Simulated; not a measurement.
# Current across vacuum gaps: Pd(111) / 4.0 Å vacuum / Pd(111) and others, part 2 of 2

The current across several gaps between the same faces, first Pd(111) / 4.0 Å vacuum / Pd(111).

unnamed code; plane-wave DFT, PBE, PAW files; density and current solved under bias between two reservoirs (Landauer), atoms on ideal sites; PAW set soft_1.

So far. Step 2 (The sweep at 4.0 Å): I/V at 0.4 V is 0.2189 G0 per cell.

### 3. The sweep at 5.5 Å, gap 5.5 A, plane to plane

The electrodes are moved to 5.5 Å; the physical settings stay.

The cell differs from the one that the last finished run ended in (c 62.916 → 64.416 Å).

input.yaml reads:

```yaml
crystal:
  lattice:
    - [2.7505039575, 0.0, 0.0]
    - [-1.3752519787, 2.3820063004, 0.0]
    - [0.0, 0.0, 64.4155415419]
  atoms:
    - { symbol: Pd, position: [0.0, 0.0, 0.1086694272] }
    - { symbol: Pd, position: [0.3333333333, 0.6666666667, 0.1435333284] }
    - { symbol: Pd, position: [0.6666666667, 0.3333333333, 0.1783972296] }
    - { symbol: Pd, position: [0.0, 0.0, 0.2132611308] }
    - { symbol: Pd, position: [0.3333333333, 0.6666666667, 0.248125032] }
    - { symbol: Pd, position: [0.6666666667, 0.3333333333, 0.2829889332] }
    - { symbol: Pd, position: [0.0, 0.0, 0.3178528345] }
    - { symbol: Pd, position: [0.3333333333, 0.6666666667, 0.3527167357] }
    - { symbol: Pd, position: [0.6666666667, 0.3333333333, 0.3875806369] }
    - { symbol: Pd, position: [0.0, 0.0, 0.4224445381] }
    - { symbol: Pd, position: [0.3333333333, 0.6666666667, 0.4573084393] }
    - { symbol: Pd, position: [0.0, 0.0, 0.5426915607] }
    - { symbol: Pd, position: [0.3333333333, 0.6666666667, 0.5775554619] }
    - { symbol: Pd, position: [0.6666666667, 0.3333333333, 0.6124193631] }
    - { symbol: Pd, position: [0.0, 0.0, 0.6472832643] }
    - { symbol: Pd, position: [0.3333333333, 0.6666666667, 0.6821471655] }
    - { symbol: Pd, position: [0.6666666667, 0.3333333333, 0.7170110668] }
    - { symbol: Pd, position: [0.0, 0.0, 0.751874968] }
    - { symbol: Pd, position: [0.3333333333, 0.6666666667, 0.7867388692] }
    - { symbol: Pd, position: [0.6666666667, 0.3333333333, 0.8216027704] }
    - { symbol: Pd, position: [0.0, 0.0, 0.8564666716] }
    - { symbol: Pd, position: [0.3333333333, 0.6666666667, 0.8913305728] }
kpoints:
  mp_grid: { grid: [8, 8, 1] }
hamiltonian:
  xc: pbe
  pseudopotentials: { kind: paw, paw: { folder: soft_1 } }
scf:
  occupations: { method: fermi_dirac, width: 0.1 }
  max_iter: 80
output:
  current_voltage:
    leads: [[4, 5], [15, 16]]
    bias: [0.4, 0.8]
    kmesh: [18, 18]
    de: 0.036
    electrode_ends: [10, 11]
  write_potential: true
  write_density: true
  volumetric_format: npy
```

The run is started by

```sh
> dft run input.yaml --threads 4 --pin off --max-ram 15360MiB --backend cpu --events-out ev --progress --plain --runs-dir out
```

Numbers of over 12 decimals in the logs are rounded to 6 here.

The program printed:

```text
[...]
Crystal: 22 atoms, lattice volume = 422.032 Å³
Basis set: ecut = 420 eV, 8261 PW (Γ)
Bands: 238, of which v1, the nominal top of the filled ones, is band 198 counted from 1 (197 counted from 0)
Symmetry: 12 space group operations
[...]
k-points: 10 of 64
[...]
SCF iter   1: F=—  HF=-153422.446323 eV  |F-HF|=—  |Δ(HF+E_count)|=         —  Δρ=1.38e-1  dr2=1.21e2  ethr=3.10e-3  ⟨swp⟩=5.6  Hψ=9216  notcnv=0  defer=85
[...]
SCF iter  13: F=-153402.040549 eV  HF=-153402.040549 eV  |F-HF|=6.55e-8  |Δ(HF+E_count)|=   1.24e-8  Δρ=2.23e-6  dr2=7.07e-8  ethr=2.53e-11  ⟨swp⟩=12.8  Hψ=9050  notcnv=0
SCF 1 converged in 13 iterations: F = -153402.040549 eV  dr2 = 7.07e-8
[...]
bias +0 V, iteration  1: dr2 1.83e-1 eV, mean Fermi level 13.9474 eV
bias +0 V, iteration  2: dr2 4.15e-3 eV, mean Fermi level 13.9454 eV
bias +0 V, iteration  3: dr2 2.42e-3 eV, mean Fermi level 13.9477 eV
bias +0 V, iteration  4: dr2 2.49e-4 eV, mean Fermi level 13.9469 eV
bias +0 V, iteration  5: dr2 5.12e-5 eV, mean Fermi level 13.9472 eV
bias +0 V, iteration  6: dr2 6.24e-6 eV, mean Fermi level 13.9472 eV
bias +0 V, iteration  7: dr2 9.98e-7 eV, mean Fermi level 13.9472 eV
bias +0 V, iteration  8: dr2 2.35e-7 eV, mean Fermi level 13.9472 eV
bias +0 V, iteration  9: dr2 3.61e-8 eV, mean Fermi level 13.9472 eV
bias +0.4 V, iteration  1: dr2 1.64e3 eV, mean Fermi level 13.9773 eV
bias +0.4 V, iteration  2: dr2 2.84e2 eV, mean Fermi level 13.9422 eV
bias +0.4 V, iteration  3: dr2 4.37e0 eV, mean Fermi level 13.9542 eV
bias +0.4 V, iteration  4: dr2 3.29e-1 eV, mean Fermi level 13.9486 eV
bias +0.4 V, iteration  5: dr2 1.24e-3 eV, mean Fermi level 13.9475 eV
bias +0.4 V, iteration  6: dr2 2.31e-3 eV, mean Fermi level 13.9475 eV
bias +0.4 V, iteration  7: dr2 3.68e-5 eV, mean Fermi level 13.9477 eV
bias +0.4 V, iteration  8: dr2 1.52e-5 eV, mean Fermi level 13.9476 eV
bias +0.4 V, iteration  9: dr2 1.05e-6 eV, mean Fermi level 13.9476 eV
bias +0.4 V, iteration 10: dr2 1.24e-7 eV, mean Fermi level 13.9476 eV
bias +0.4 V, iteration 11: dr2 7.38e-8 eV, mean Fermi level 13.9476 eV
bias +0.8 V, iteration  1: dr2 7.41e-4 eV, mean Fermi level 13.9480 eV
bias +0.8 V, iteration  2: dr2 1.32e-3 eV, mean Fermi level 13.9470 eV
bias +0.8 V, iteration  3: dr2 8.67e-4 eV, mean Fermi level 13.9468 eV
bias +0.8 V, iteration  4: dr2 7.87e-5 eV, mean Fermi level 13.9469 eV
bias +0.8 V, iteration  5: dr2 9.78e-6 eV, mean Fermi level 13.9469 eV
bias +0.8 V, iteration  6: dr2 4.58e-5 eV, mean Fermi level 13.9469 eV
bias +0.8 V, iteration  7: dr2 8.21e-6 eV, mean Fermi level 13.9469 eV
bias +0.8 V, iteration  8: dr2 5.41e-7 eV, mean Fermi level 13.9469 eV
bias +0.8 V, iteration  9: dr2 1.71e-7 eV, mean Fermi level 13.9469 eV
bias +0.8 V, iteration 10: dr2 6.19e-8 eV, mean Fermi level 13.9469 eV
transmission: 123 of 1221 steps passed
transmission: 245 of 1221 steps passed
[...]
transmission: 1295 of 1295 steps passed
[...]
SCF converged after 13 iterations
Free energy (F): -153402.040549 eV
[...]
Internal energy: -153400.662367 eV  (E = F + TS)
E sigma→0 (E₀):  -153401.351458 eV
Entropy (-TS):   -1.378182 eV (-62.645 meV/atom)
Fermi energy:    13.944228 eV
[...]
--- Band table (eV; the first three rows and the last of 10) ---
  k-point 0: bands = [... 194 lower, 13.1987, 13.1987, 13.1987, 13.1987, 13.2566, 13.3275, 13.4403, 13.4403, ... 36 higher]
  k-point 1: bands = [... 194 lower, 12.9834, 13.0130, 13.0131, 13.0232, 13.2205, 13.2205, 13.2892, 13.3287, ... 36 higher]
  k-point 2: bands = [... 194 lower, 13.1492, 13.1492, 13.2728, 13.2728, 13.3949, 13.4207, 13.4819, 13.4820, ... 36 higher]
  k-point 9: bands = [... 194 lower, 13.8832, 13.8832, 13.8971, 13.8973, 18.7639, 18.7639, 18.8213, 18.8215, ... 36 higher]
--- Current–voltage curve ---
[...]
electrodes : end at 29.46 and 34.96 Å
  density    : 277 bands, filled at a thermal energy of 1.000e-1 eV; current at 300 K
[...]
At 0 V the conductance is 1.1565e-6 S, 1.7652e13 S/m².
```

Elapsed: 6 min, on 4 threads of Arm Neoverse V2, shared host; peak memory 3.5 GiB.

Numbers from this step:

```
free energy                               : -153402.0405 eV
energy at zero smearing                   : -153401.3515 eV
Fermi energy                              : 13.94 eV
conductance at 0 V                        : 1.77e13 S/m²
conductance at 0 V per cell               : 0.01493 G₀
current at 0.4 V                          : 5.18e-7 A
voltage drop at 0.4 V                     : 0.3979 V
current at 0.8 V                          : 1.11e-6 A
voltage drop at 0.8 V                     : 0.7954 V
I/V at the lowest positive bias, per cell : 0.01673 G₀
```

Cell area 6.552 Å². Table of current through one cell, I by bias:

```csv
bias (V),"current through one cell, I (μA)"
0.000,0
0.400,0.518
0.800,1.11
```

Curves for up to five of the biases; the window between the two Fermi levels is ±V/2. The transmission per spin, zone mean by energy, zero at the mean Fermi level; read off at these points:

```csv
energy (eV),0 V,0.4 V,0.8 V
-0.684,-,-,0.0173
-0.648,-,-,0.0196
-0.576,-,-,0.0216
-0.540,-,-,0.0212
-0.504,-,-,0.0209
-0.432,-,0.0182,0.0187
-0.396,-,0.0172,0.0183
-0.360,-,0.0168,0.0176
-0.324,-,0.0196,0.0169
-0.252,0.0208,0.0209,0.0153
-0.216,0.0209,0.0198,0.0153
-0.180,0.0187,0.0196,0.0142
-0.108,0.0183,0.0170,0.0194
-0.072,0.0154,0.0169,0.0211
-0.036,0.0149,0.0167,0.0205
0.000,0.0147,0.0170,0.0196
0.036,0.0148,0.0162,0.0188
0.072,0.0147,0.0164,0.0183
0.108,0.0149,0.0153,0.0186
0.180,0.0153,0.0156,0.0191
0.216,0.0156,0.0157,0.0185
0.252,0.0159,0.0160,0.0184
0.324,-,0.0167,0.0176
0.360,-,0.0171,0.0178
0.396,-,0.0175,0.0181
0.432,-,0.0179,0.0183
0.504,-,-,0.0189
0.540,-,-,0.0191
0.576,-,-,0.0195
0.648,-,-,0.0206
0.684,-,-,0.0212
```

Table of open channels of the leads at 0 V, zone mean by energy, zero at the Fermi level:

```csv
energy (eV),channels left,channels right
-0.288,1.98,1.98
-0.252,2.13,2.13
-0.216,2.02,2.02
-0.180,1.94,1.94
-0.144,1.83,1.83
-0.108,1.81,1.81
-0.072,1.59,1.59
-0.036,1.43,1.43
0.000,1.30,1.30
0.036,1.02,1.02
0.072,1.04,1.04
0.108,0.910,0.910
0.144,0.910,0.910
0.180,0.781,0.781
0.216,0.651,0.651
0.252,0.568,0.568
0.288,0.485,0.485
```

Hartree potential energy less that at 0 V, planar mean against z:

```csv
z (Å),0.4 V (eV),0.8 V (eV)
0.0,-0.00278,-0.00238
2.5,0.0895,0.181
5.0,0.179,0.358
7.5,0.200,0.399
10.0,0.200,0.400
12.5,0.200,0.399
15.0,0.200,0.398
17.5,0.199,0.397
20.0,0.199,0.397
22.5,0.200,0.399
25.0,0.200,0.399
27.5,0.200,0.399
30.0,0.201,0.400
32.5,-0.0397,-0.0702
35.0,-0.199,-0.399
37.5,-0.200,-0.400
40.0,-0.199,-0.398
42.5,-0.198,-0.397
45.0,-0.198,-0.397
47.5,-0.198,-0.398
50.0,-0.199,-0.399
52.5,-0.199,-0.400
55.0,-0.200,-0.400
57.5,-0.200,-0.400
60.0,-0.163,-0.323
62.5,-0.0733,-0.143
```

I/V at 0.4 V is 0.01673 G0 per cell, against 0.2189 at 4 Å.

By hand for the two widest gaps: β = ln(0.219/0.0167) / (5.5 − 4) Å = 1.71 Å⁻¹, and ħ²β²/8m = 0.9525 eV Å² × β² = 2.80 eV.

### 4. Differences of the sweep at 4.0 Å

This step: plane-wave DFT, PBE, PAW files; density and current solved under bias between two reservoirs (Landauer), differences of the sweep; PAW set soft_1.

The dI/dV by differences by bias:

```csv
bias (V),dI/dV by differences (G0 a cell)
0.200,0.219
0.600,0.220
```

### 5. Differences of the sweep at 5.5 Å

Table of dI/dV by differences by bias:

```csv
bias (V),dI/dV by differences (G0 a cell)
0.200,0.0167
0.600,0.0192
```

### 6. The decay with the gap

This step: plane-wave DFT, PBE, PAW files; density and current solved under bias between two reservoirs (Landauer), atoms on ideal sites; fit of ln against the gap; PAW set soft_1.

Table of conductance at 0 V by gap:

```csv
gap (Å),conductance at 0 V (S/m²)
4.000,2.6e14
5.500,1.8e13
```

The current at 0.8 V by gap:

```csv
gap (Å),current at 0.8 V (μA)
4.000,13.6
5.500,1.11
```

### 7. Results

- I/V at 0.4 V, gap 4 Å: 0.2189 G0 per cell
- I/V at 0.4 V, gap 5.5 Å: 0.01673 G0 per cell
- decay constant β between the two widest gaps: 1.71 Å⁻¹
- apparent barrier ħ²β²/8m from the widest gaps: 2.80 eV

In words: Between the two widest gaps the current (at 0.4 V) falls by a factor of 5.6 per ångström (β = 1.7 Å⁻¹), an apparent barrier of 2.8 eV. The gaps are counted from plane to plane of nuclei. An apparent barrier under the work function is expected while the two surface potentials overlap. At 0.8 V the share of the bias that falls between the cuts in the two leads rises from 93 % at 4 Å to 99.4 % at 5.5 Å. On every other k-point the current at 5.5 Å differs by up to 7.7 % (at 0.4 V), a sign, though no proof, that the mesh serves.

[Logs are printed without paths, hosts, clocks, repeated set-up lines and the standing remarks that a program may print on its own settings, such as how far it seeks lower states.]

[Hosts, paths, dates, database ids (printed as entryN), source tags and the programs' standing remarks are cut or masked in the printed files.]
